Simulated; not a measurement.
Records of electronic-structure calculations.

## Surface bands of Cu(100), 15 layers

The cell holds 15 atoms: 15 Cu. Its edges and angles: a = 2.553 Å, b = 2.553 Å, c = 43.270 Å, α = 90.0°, β = 90.0°, γ = 90.0°. Vacuum lies along c.

| Property | Result |
| --- | --- |
| method | plane-wave DFT, LDA, built-in PAW (and 1 further level or step) |
| program | unnamed code |
| settings of one run | cutoff 420 eV, 16×16×1 k-mesh, Fermi-Dirac occupations, smearing width 0.05 eV, surface Cu(100), 15 layers, PAW set soft 2 |
| cost | 5 runs, 2.3 h in all on 4 threads of Arm Neoverse V1, shared host (the runs of this entry) |
| notes | The program’s warnings: xc potential rough in thin density. The slab has an inversion centre, so with spin-orbit coupling every level stays doubly degenerate, and a Rashba splitting of one face can’t be read off as a split pair. The in-plane lattice is held at a typed value, so part of the relaxation answers the strain against the functional’s own lattice constant. Image-potential states are missing at this level, since the potential falls off too fast in the vacuum. |
| work function | 4.89 eV |
| surface-weighted level nearest the Fermi level at the zone centre | -1.53 eV |
| surface-weighted level nearest the Fermi level at M | -1.20 eV |
| surface-weighted level nearest the Fermi level at X | -0.161 eV |

19 levels at the symmetry points, from 3 eV under the Fermi level to 2.0 eV over it, pass the bound for weight on the outer layers; the nearest lies at -0.16 eV at X. Levels are listed where the outer two layers of both faces together hold 0.3 more of the projected weight than an even spread would give them (0.9 at most); these levels are without spin-orbit coupling; free-electron-like surface states are only partly caught by such projections, and levels that are merely confined by the slab can pass too.

[Hosts, paths, dates, database ids (printed as entryN), source tags and the programs' standing remarks are cut or masked in the printed files.]

[Maps of the electrostatic potential energy from the program leave out the sawtooth potential of an applied field or a dipole correction, so their vacuum need not be flat; planar profiles and work functions include it.]
